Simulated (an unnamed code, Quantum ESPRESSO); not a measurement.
# Work function of Mo(100), 5 layers, one monolayer of H on top sites, part 2 of 6

Wanted: work functions and the surface dipole of Mo(100), 5 layers, one monolayer of H on top sites at several levels, with their cost.

Quantum ESPRESSO 7.5; plane-wave DFT, PBE, GBRV ultrasoft pseudopotentials; geometry and cross-check by the unnamed code with PAW datasets.

So far. Step 2 (Relaxation with the unnamed code): The relaxation lowers the energy by 18 meV an atom. Held were the atoms numbered 1, 2 and 3; the forces quoted are those on the free ones.

**3. Ground state**

The two faces differ, so the slab has a dipole. tefield with eamp = 0 and dipfield cancel the false field of the periodic images; the ramp (emaxpos, eopreg) must lie in the vacuum. pw.x drops all symmetry for this, which costs k-points.

Level of this step: plane-wave DFT, PBE, GBRV ultrasoft pseudopotentials (Quantum ESPRESSO 7.5).

File scf.in:

```
&control
  prefix = 'scf'
  outdir = './out'
  pseudo_dir = './pseudo'
  calculation = 'scf'
  tprnfor = .true.
  tefield = .true.
  dipfield = .true.
/
&system
  ibrav = 0
  nat = 6
  ntyp = 2
  ecutwfc = 40
  ecutrho = 200
  occupations = 'smearing'
  smearing = 'mv'
  degauss = 0.02
  edir = 3
  emaxpos = 0.97
  eopreg = 0.04
  eamp = 0.0
/
&electrons
  conv_thr = 1e-07
  mixing_beta = 0.4
  electron_maxstep = 120
  mixing_mode = 'local-TF'
/
ATOMIC_SPECIES
  Mo  95.9500  mo_pbe_v1.uspp.F.UPF
  H   1.0080  h_pbe_v1.4.uspp.F.UPF
CELL_PARAMETERS angstrom
  3.15000000000000 0.00000000000000 0.00000000000000
  0.00000000000000 3.15000000000000 0.00000000000000
  0.00000000000000 0.00000000000000 25.30000000000000
ATOMIC_POSITIONS crystal
  Mo  0.000000000000 0.000000000000 0.328063241100
  Mo  0.500000000000 0.500000000000 0.390316205500
  Mo  0.000000000000 0.000000000000 0.452569170000
  Mo  0.500000000000 0.500000000000 0.518149160328
  Mo  -0.000000000000 0.000000000000 0.576518065171
  H   -0.000000000000 0.000000000000 0.645073664606
K_POINTS automatic
  8 8 1 0 0 0
```

Launch:

```
$ OMP_NUM_THREADS=1 mpirun -n 4 pw.x -nk 4 -in scf.in > scf.out
```

Output:

```text
Program PWSCF v.7.5 starts
[citation notice left out]

     Parallel version (MPI & OpenMP), running on       4 processor cores
     Number of MPI processes:                 4
     Threads/MPI process:                     1

     MPI processes distributed on     1 nodes
[...]
Current dimensions of program PWSCF are:
     Max number of different atomic species (ntypx) = 10
     Max number of k-points (npk) =  40000
     Max angular momentum in pseudopotentials (lmaxx) =  4
     Presently no symmetry can be used with electric field

     K-points division:     npool     =       4
     Subspace diagonalization in iterative solution of the eigenvalue problem:
     a serial algorithm will be used

     G-vector sticks info
     --------------------
     sticks:   dense  smooth     PW     G-vecs:    dense   smooth      PW
     Sum         561     437    137                80871    57637   10099

     Using Slab Decomposition

     bravais-lattice index     =            0
     lattice parameter (alat)  =       5.9526  a.u.
     unit-cell volume          =    1694.0968 (a.u.)^3
     number of atoms/cell      =            6
     number of atomic types    =            2
     number of electrons       =        71.00
     number of Kohn-Sham states=           43
     kinetic-energy cutoff     =      40.0000  Ry
     charge density cutoff     =     200.0000  Ry
     scf convergence threshold =      1.0E-07
     mixing beta               =       0.4000
     number of iterations used =            8  local-TF  mixing
     Exchange-correlation=  SLA  PW   PBX  PBC
                           (   1   4   3   4   0   0   0)

     celldm(1)=   5.952637  celldm(2)=   0.000000  celldm(3)=   0.000000
     celldm(4)=   0.000000  celldm(5)=   0.000000  celldm(6)=   0.000000

     crystal axes: (cart. coord. in units of alat)
               a(1) = (   1.000000   0.000000   0.000000 )
               a(2) = (   0.000000   1.000000   0.000000 )
               a(3) = (   0.000000   0.000000   8.031746 )

     reciprocal axes: (cart. coord. in units 2 pi/alat)
               b(1) = (  1.000000  0.000000  0.000000 )
               b(2) = (  0.000000  1.000000  0.000000 )
               b(3) = (  0.000000  0.000000  0.124506 )

     PseudoPot. # 1 for Mo read from file:
     ./pseudo/mo_pbe_v1.uspp.F.UPF
     Pseudo is Ultrasoft + core correction, Zval = 14.0
     Generated by new atomic code, or converted to UPF format
     Using radial grid of  889 points,  6 beta functions with:
                l(1) =   0
                l(2) =   0
                l(3) =   1
                l(4) =   1
                l(5) =   2
                l(6) =   2
     Q(r) pseudized with  6 coefficients,  rinner =    1.000   1.000   1.000
                                                       1.000   1.000

     PseudoPot. # 2 for H  read from file:
     ./pseudo/h_pbe_v1.4.uspp.F.UPF
     Pseudo is Ultrasoft, Zval =  1.0
     Generated by new atomic code, or converted to UPF format
     Using radial grid of  615 points,  2 beta functions with:
                l(1) =   0
                l(2) =   0
     Q(r) pseudized with  8 coefficients,  rinner =    0.700

     atomic species   valence    mass     pseudopotential
     Mo               14.00    95.95000     Mo( 1.00)
     H                 1.00     1.00800     H ( 1.00)

     No symmetry found

   Cartesian axes

     site n.     atom                  positions (alat units)
         1        Mo     tau(   1) = (   0.0000000   0.0000000   2.6349206  )
         2        Mo     tau(   2) = (   0.5000000   0.5000000   3.1349206  )
         3        Mo     tau(   3) = (   0.0000000   0.0000000   3.6349206  )
         4        Mo     tau(   4) = (   0.5000000   0.5000000   4.1616425  )
         5        Mo     tau(   5) = (   0.0000000   0.0000000   4.6304467  )
         6        H      tau(   6) = (   0.0000000   0.0000000   5.1810678  )

     number of k points=    34  Marzari-Vanderbilt smearing, width (Ry)=  0.0200
                       cart. coord. in units 2pi/alat
        k(    1) = (   0.0000000   0.0000000   0.0000000), wk =   0.0312500
        k(    2) = (   0.0000000   0.1250000   0.0000000), wk =   0.0625000
        k(    3) = (   0.0000000   0.2500000   0.0000000), wk =   0.0625000
        k(    4) = (   0.0000000   0.3750000   0.0000000), wk =   0.0625000
        k(    5) = (   0.0000000  -0.5000000   0.0000000), wk =   0.0312500
        k(    6) = (   0.1250000   0.0000000   0.0000000), wk =   0.0625000
        k(    7) = (   0.1250000   0.1250000   0.0000000), wk =   0.0625000
        k(    8) = (   0.1250000   0.2500000   0.0000000), wk =   0.0625000
        k(    9) = (   0.1250000   0.3750000   0.0000000), wk =   0.0625000
        k(   10) = (   0.1250000  -0.5000000   0.0000000), wk =   0.0625000
[...]
k(   34) = (  -0.5000000  -0.5000000   0.0000000), wk =   0.0312500

     Dense  grid:    80871 G-vectors     FFT dimensions: (  27,  27, 216)

     Smooth grid:    57637 G-vectors     FFT dimensions: (  24,  24, 200)

     Initial potential from superposition of free atoms

     starting charge      70.9947, renormalised to      71.0000

     negative rho (up, down):  5.603E-03 0.000E+00

     Adding external electric field

     Computed dipole along edir(3) :
        Dipole               -0.0006 Ry au,         -0.0015 Debye
        Dipole field         -0.0000 Ry au,

        Potential amp.        0.0004 Ry
        Total length         45.8977 bohr

     Starting wfcs are   66 randomized atomic wfcs

     Self-consistent Calculation

     iteration #  1     ecut=    40.00 Ry     beta= 0.40
     Davidson diagonalization with overlap
     ethr =  1.00E-02,  avg # of iterations =  2.0

     negative rho (up, down):  3.275E-03 0.000E+00

     Adding external electric field

     Computed dipole along edir(3) :
        Dipole               -0.0157 Ry au,         -0.0399 Debye
        Dipole field         -0.0001 Ry au,

        Potential amp.        0.0107 Ry
        Total length         45.8977 bohr

     total energy              =    -697.56372884 Ry
     estimated scf accuracy    <       5.39377495 Ry

     iteration #  2     ecut=    40.00 Ry     beta= 0.40
[...]
iteration # 19     ecut=    40.00 Ry     beta= 0.40
[...]
negative rho (up, down):  6.228E-03 0.000E+00

[...]
Dipole               -0.2614 Ry au,         -0.6644 Debye
[...]
total energy              =    -697.53364478 Ry
     estimated scf accuracy    <       0.00005319 Ry

     iteration # 20     ecut=    40.00 Ry     beta= 0.40
[...]
negative rho (up, down):  6.102E-03 0.000E+00

[...]
Dipole               -0.2602 Ry au,         -0.6614 Debye
[...]
total energy              =    -697.53364524 Ry
     estimated scf accuracy    <       0.00000705 Ry

     iteration # 21     ecut=    40.00 Ry     beta= 0.40
[...]
negative rho (up, down):  5.974E-03 0.000E+00

[...]
Dipole               -0.2639 Ry au,         -0.6707 Debye
[...]
total energy              =    -697.53364490 Ry
     estimated scf accuracy    <       0.00000684 Ry

     iteration # 22     ecut=    40.00 Ry     beta= 0.40
[...]
negative rho (up, down):  6.002E-03 0.000E+00

[...]
Dipole               -0.2630 Ry au,         -0.6686 Debye
[...]
total energy              =    -697.53364458 Ry
     estimated scf accuracy    <       0.00000373 Ry

     iteration # 23     ecut=    40.00 Ry     beta= 0.40
[...]
negative rho (up, down):  6.005E-03 0.000E+00

[...]
Dipole               -0.2645 Ry au,         -0.6722 Debye
[...]
total energy              =    -697.53364465 Ry
     estimated scf accuracy    <       0.00000627 Ry

     iteration # 24     ecut=    40.00 Ry     beta= 0.40
[...]
negative rho (up, down):  5.995E-03 0.000E+00

[...]
Dipole               -0.2648 Ry au,         -0.6730 Debye
[...]
total energy              =    -697.53364478 Ry
     estimated scf accuracy    <       0.00000017 Ry

     iteration # 25     ecut=    40.00 Ry     beta= 0.40
[...]
negative rho (up, down):  5.987E-03 0.000E+00

[...]
Dipole               -0.2647 Ry au,         -0.6727 Debye
[...]
total energy              =    -697.53364480 Ry
     estimated scf accuracy    <       0.00000014 Ry

     iteration # 26     ecut=    40.00 Ry     beta= 0.40
[...]
negative rho (up, down):  5.986E-03 0.000E+00

[...]
Dipole               -0.2633 Ry au,         -0.6693 Debye
[...]
End of self-consistent calculation

          k = 0.0000 0.0000 0.0000 (  7181 PWs)   bands (ev):

   -58.1004 -57.8948 -57.7645 -57.6916 -57.4918 -32.3294 -32.2482 -32.2482
   -32.1451 -31.9571 -31.9571 -31.9386 -31.7779 -31.7779 -31.6418 -31.4727
   -31.4727 -31.3718 -31.2803 -31.2803  -3.3854  -1.9270  -1.7813  -1.6323
    -0.8105  -0.5246  -0.2787   0.5218   0.8297   1.8951   1.8951   2.2361
     2.3601   2.3601   2.8643   2.9915   3.0084   3.1260   3.1260   4.2439
     4.3531   4.5720   4.5720

          k = 0.0000 0.1250 0.0000 (  7196 PWs)   bands (ev):

   -58.0867 -57.8886 -57.7543 -57.6984 -57.5007 -32.3622 -32.3453 -32.2182
   -32.1086 -32.0380 -31.9344 -31.8961 -31.8422 -31.7731 -31.5793 -31.5141
   -31.4916 -31.3463 -31.3057 -31.2951  -3.0780  -1.7335  -1.5822  -1.3941
    -0.7074  -0.4315  -0.1460   0.5485   0.9135   1.6009   1.6712   1.7673
     2.4144   2.4546   2.5468   2.8369   3.1671   3.6607   3.7303   3.8053
     4.0577   4.5754   5.0164

          k = 0.0000 0.2500 0.0000 (  7180 PWs)   bands (ev):

   -58.0511 -57.8742 -57.7265 -57.7154 -57.5271 -32.4952 -32.4470 -32.1591
   -32.1354 -32.1112 -31.9206 -31.8756 -31.8641 -31.7571 -31.5899 -31.5452
   -31.5019 -31.3776 -31.3222 -31.3085  -2.2955  -1.4869  -1.2205  -0.7227
    -0.5802  -0.5666   0.3576   0.9462   0.9704   1.0651   1.8066   1.9647
     1.9760   2.2091   2.2432   3.0235   3.5691   3.7555   3.8354   3.9388
     4.0316   4.2425   4.8130

          k = 0.0000 0.3750 0.0000 (  7202 PWs)   bands (ev):

   -58.0096 -57.8606 -57.7443 -57.6769 -57.5687 -32.5983 -32.5549 -32.2456
   -32.1659 -32.0239 -31.9866 -31.8569 -31.8276 -31.7071 -31.6173 -31.5939
   -31.4840 -31.4830 -31.3208 -31.2997  -1.6329  -1.5897  -1.0419  -0.3802
    -0.2696   0.0131   0.4758   0.5923   0.7438   1.5580   1.7184   1.8796
     2.0918   2.6872   2.8816   3.1815   3.2388   3.6798   3.7803   4.0163
     4.4140   4.6678   4.8834

          k = 0.0000-0.5000 0.0000 (  7168 PWs)   bands (ev):

   -57.9895 -57.8550 -57.7578 -57.6304 -57.6131 -32.6315 -32.6053 -32.2634
   -32.2113 -32.0250 -31.9508 -31.8455 -31.8343 -31.6559 -31.6023 -31.6023
   -31.5724 -31.4964 -31.3178 -31.2967  -1.6878  -1.5887  -0.8170  -0.2728
    -0.0832   0.3186   0.4074   0.5875   0.9845   1.3439   1.4372   1.7029
     2.1996   2.9696   3.1041   3.1224   3.3554   3.8064   4.1760   4.3012
     4.8035   4.9545   5.4863

          k = 0.1250 0.0000 0.0000 (  7196 PWs)   bands (ev):

   -58.0867 -57.8886 -57.7543 -57.6984 -57.5007 -32.3622 -32.3453 -32.2182
   -32.1086 -32.0380 -31.9344 -31.8961 -31.8422 -31.7731 -31.5793 -31.5141
   -31.4916 -31.3463 -31.3057 -31.2951  -3.0780  -1.7335  -1.5822  -1.3941
    -0.7074  -0.4315  -0.1460   0.5485   0.9135   1.6009   1.6712   1.7673
     2.4144   2.4546   2.5468   2.8369   3.1671   3.6607   3.7303   3.8053
     4.0577   4.5754   5.0164

[...]
the Fermi energy is     3.0829 ev

!    total energy              =    -697.53364475 Ry
     estimated scf accuracy    <       0.00000006 Ry
     smearing contrib. (-TS)   =      -0.00243939 Ry
     internal energy E=F+TS    =    -697.53120536 Ry

     The total energy is F=E-TS. E is the sum of the following terms:
     one-electron contribution =   -6729.98429925 Ry
     hartree contribution      =    3363.00309859 Ry
     xc contribution           =     -97.08114932 Ry
     ewald contribution        =    2766.53063023 Ry
     electric field correction =       0.00051439 Ry

     convergence has been achieved in  26 iterations

     negative rho (up, down):  5.986E-03 0.000E+00

     Forces acting on atoms (cartesian axes, Ry/au):

     atom    1 type  1   force =     0.00000008    0.00000002    0.05262605
     atom    2 type  1   force =    -0.00000013   -0.00000012   -0.03863093
     atom    3 type  1   force =     0.00000011   -0.00000001   -0.01386192
     atom    4 type  1   force =    -0.00000003   -0.00000002   -0.00041279
     atom    5 type  1   force =    -0.00000003    0.00000012    0.00001487
     atom    6 type  2   force =    -0.00000000    0.00000000    0.00026474

     Total force =     0.066740     Total SCF correction =     0.002284

[...]
=------------------------------------------------------------------------------=
   JOB DONE.
=------------------------------------------------------------------------------=
[key lines of the parts left out:]
Dipole field         -0.0020 Ry au,
```

Numbers from this step:

- free energy: -9490.4287 eV
- Fermi energy: 3.083 eV
- dipole along the normal: -0.1393 e·Å

The run needed 26 iterations to bring the estimated error under 1e-07 Ry; the largest force on any atom, held or free, is 1.35 eV/Å.

**4. Electrostatic potential**

plot_num = 11 writes the bare and Hartree potential. It leaves out exchange and correlation, which fade slowly, so it flattens close to the surface.

File pot.in:

```
&inputpp
  prefix = 'scf'
  outdir = './out'
  filplot = 'pot.dat'
  plot_num = 11
/
```

Launch:

```
$ OMP_NUM_THREADS=1 mpirun -n 4 pp.x -in pot.in > pot.out
```

Output:

```text
[banner, memory and clock lines left out]
Program POST-PROC v.7.5 starts

          URL

     ./out/scf.save/

     IMPORTANT: XC functional enforced from input :
     Exchange-correlation= PBE
                           (   1   4   3   4   0   0   0)
     Any further DFT definition will be discarded
     Please, verify this is what you really want

     negative rho (up, down):  5.986E-03 0.000E+00

     Adding external electric field

     Computed dipole along edir(3) :
        Dipole               -0.2633 Ry au,         -0.6693 Debye
        Dipole field         -0.0020 Ry au,

        Potential amp.        0.1793 Ry
        Total length         45.8977 bohr

     Calling punch_plot, plot_num =  11

     Adding external electric field

     Computed dipole along edir(3) :
        Dipole               -0.2633 Ry au,         -0.6693 Debye
        Dipole field         -0.0020 Ry au,

        Potential amp.        0.1793 Ry
        Total length         45.8977 bohr

     Writing data to file  pot.dat
     Message from routine chdens:
     namelist plot not found or invalid, exiting
```

Read from the output:

```
work function of the upper face                                       : 6.542 eV
slope of the potential above                                          : 6.12e-6 eV/Å
upper vacuum line continued to the top atoms, over the Fermi level    : 6.542 eV
work function of the lower face                                       : 4.001 eV
slope of the potential below                                          : -8.24e-4 eV/Å
lower vacuum line continued to the bottom atoms, over the Fermi level : 3.996 eV
```

The potential energy, planar mean oscillates, so the rows of the table below give means over windows of 1.58 Å about each position, cut where the curve ends. Its maxima inside the range that stand out by 2 % of the span (Å: eV): 9.1: -8.11, 10.7: -8.38, 12.3: -6.81, 13.8: -10.1, 24.5: 6.54. Its minima: 8.3: -23.5, 9.8: -23.9, 11.5: -24.0, 13.1: -23.9, 14.5: -23.7.

Electrostatic potential energy of an electron, with the sawtooth; zero at the Fermi level. The potential energy, planar mean by z; means over each step:

| z (Å) | potential energy, planar mean (eV) |
| --- | --- |
| 0.79 | 4.05 |
| 2.37 | 4.00 |
| 3.95 | 4.00 |
| 5.53 | 3.85 |
| 7.11 | -0.794 |
| 8.69 | -15.6 |
| 10.27 | -16.2 |
| 11.85 | -15.3 |
| 13.43 | -16.8 |
| 15.01 | -11.8 |
| 16.59 | 4.73 |
| 18.17 | 6.51 |
| 19.75 | 6.54 |
| 21.33 | 6.54 |
| 22.91 | 6.54 |
| 24.49 | 6.19 |

Electrostatic potential energy in the ca plane at fractional y = 0.000, with atoms of Mo and H within 0.2 Å of it. With pseudopotentials it is smooth inside the atoms' cores, unlike the true potential.

Ten even steps from '0' (-132 eV) to '9' (7 eV), each cell a mean:
```
85003799973015899861027988999999999999999999
97657899987568999986578999999999999999999999
99889999999889999999899999999999999999999999
99999999999999999999999999999999999999999999
99999999999999999999999999999999999999999999
98778999998778999988789999999999999999999999
86325899985236899973247999999999999999999999
84002799971004899850016887999999999999999999
```
Columns run along c (16.0 Å, from fractional 0.29 to 0.93 of the cell; values clipped at the 3rd and 97th percentile), rows up along a (3.1 Å). Atoms in or near the plane, at fractional coordinates: Mo at (0.33, 0.00), Mo at (0.45, 0.00), Mo at (0.58, 0.00), H at (0.65, 0.00).

The vacuum is flat to 0.8 meV/Å, so its level is well defined. Inside the slab the curve depends on the local part of the pseudopotentials; only the vacuum level has a meaning of its own.

**5. Planar and running averages**

average.x takes the planar mean and smooths it over a window of one repeat.

File avg.in:

```
1
pot.dat
1.0
643
3
2.9763186463
```

Launch:

```
$ OMP_NUM_THREADS=1 average.x < avg.in > avg.out
```

Output:

```text
[banner, memory and clock lines left out]
Program AVERAGE v.7.5 starts

          URL

     Reading header from file  pot.dat
     Reading data from file  pot.dat
     Output written to file avg.dat

[...]
```

Read from the output:

* average.x's running mean inside the slab, on the run's own zero: -13.04 eV
* mean potential by an exact Fourier window inside the slab, on the run's own zero: -13.05 eV

The potential energy (planar mean) oscillates, so the rows of the table below give means over windows of 1.61 Å about each position, cut where the curve ends. Its maxima inside the range that stand out by 2 % of the span (Å: eV): 9.0: -8.04, 10.6: -8.48, 12.3: -6.80, 13.9: -10.0, 24.4: 6.55. Its minima: 8.3: -23.5, 9.9: -24.0, 11.4: -24.0, 13.1: -23.9, 14.6: -23.8.

Electrostatic potential energy of an electron, with the sawtooth; zero at the Fermi level; window 1.5750 Å. The potential energy by z; means over each step:

| z (Å) | planar mean (eV) | running mean (eV) |
| --- | --- | --- |
| 0.81 | 4.05 | 4.19 |
| 2.42 | 4.00 | 4.00 |
| 4.02 | 3.99 | 3.99 |
| 5.63 | 3.81 | 3.71 |
| 7.24 | -2.57 | -3.74 |
| 8.85 | -15.8 | -15.5 |
| 10.46 | -16.3 | -16.1 |
| 12.07 | -15.0 | -15.3 |
| 13.68 | -17.5 | -16.7 |
| 15.29 | -7.52 | -7.04 |
| 16.90 | 5.34 | 5.19 |
| 18.51 | 6.53 | 6.51 |
| 20.12 | 6.54 | 6.54 |
| 21.73 | 6.54 | 6.54 |
| 23.34 | 6.54 | 6.53 |
| 24.95 | 5.95 | 5.77 |

Where the running mean is not flat inside, average.x's window, rounded to the grid, doesn't match the spacings there.

(Continued in part 3 of 6.)

[Logs are printed without paths, hosts, clocks, repeated set-up lines and the standing remarks that a program may print on its own settings, such as how far it seeks lower states.]

[Hosts, paths, dates, database ids (printed as entryN), source tags and the programs' standing remarks are cut or masked in the printed files.]

[Maps of the electrostatic potential energy from the unnamed code leave out the sawtooth potential of an applied field or a dipole correction, so their vacuum need not be flat; planar profiles and work functions include it.]
